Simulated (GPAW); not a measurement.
# Polarising In2Se2 monolayer with a field along the normal

The dipole of the cell at several fields, atoms fixed. What does the strongest field give, and what length does the slope stand for?

How it was computed: GPAW 26.7.0, plane waves (400 eV), PAW setups, PBE, 9×9 mesh, a dipole layer in the vacuum; geometry relaxed without an applied field with GPAW. The cell's area is 14.40 Å², and e/ε0 = 180.95 V Å.

The runs, one held back:

```tsv
field (V/Å)	dipole (e Å)
−0.2	−0.1156
−0.1	−0.0578
−0.05	−0.0289
0.05	0.0289
0.1	0.0578
0.2	0.1156
0.3	?
```

**Question.** What is the dipole at 0.3 V/Å?

**Working.** A line through the 6 points has the slope α = 0.578 e Å per V/Å and the intercept p₀ = 0.0000 e Å (r.m.s. residual 9.2e−18). At 0.3 V/Å it gives p = 0.0000 + 0.578 × 0.3 = 0.1734 e Å; the run gives 0.1734 e Å, so the response stays linear to 0.0 % of the induced part. Dividing by ε0 and the area: α/(ε0 A) = 0.578 × 180.95 / 14.40 = 7.26 Å, against 5.37 Å between the outer nuclei. For a gapped layer this length is t(1 − 1/ε), so it fixes ε only once a thickness t is chosen.

Caveats: This is the electronic response alone; ions that move would add to it in polar layers. No run was spin-polarised, so magnetic states weren't tested. Spin-orbit coupling is left out, which matters for the heavier atoms here.

Measured cost of this study's runs, whether or not they are used above (GPAW, PBE, InSe, 4 atoms, k-mesh 9×9), all on 1 thread of Arm Neoverse V1, shared host:

| run | cutoff | runs | wall time |
| --- | --- | --- | --- |
| relaxation | 600 eV | 1 | 6.1 min |
| whole script | 400 eV | 8 | 31 to 97 s each |

[Logs are printed without paths, hosts, clocks, repeated set-up lines and the standing remarks that a program may print on its own settings, such as how far it seeks lower states.]
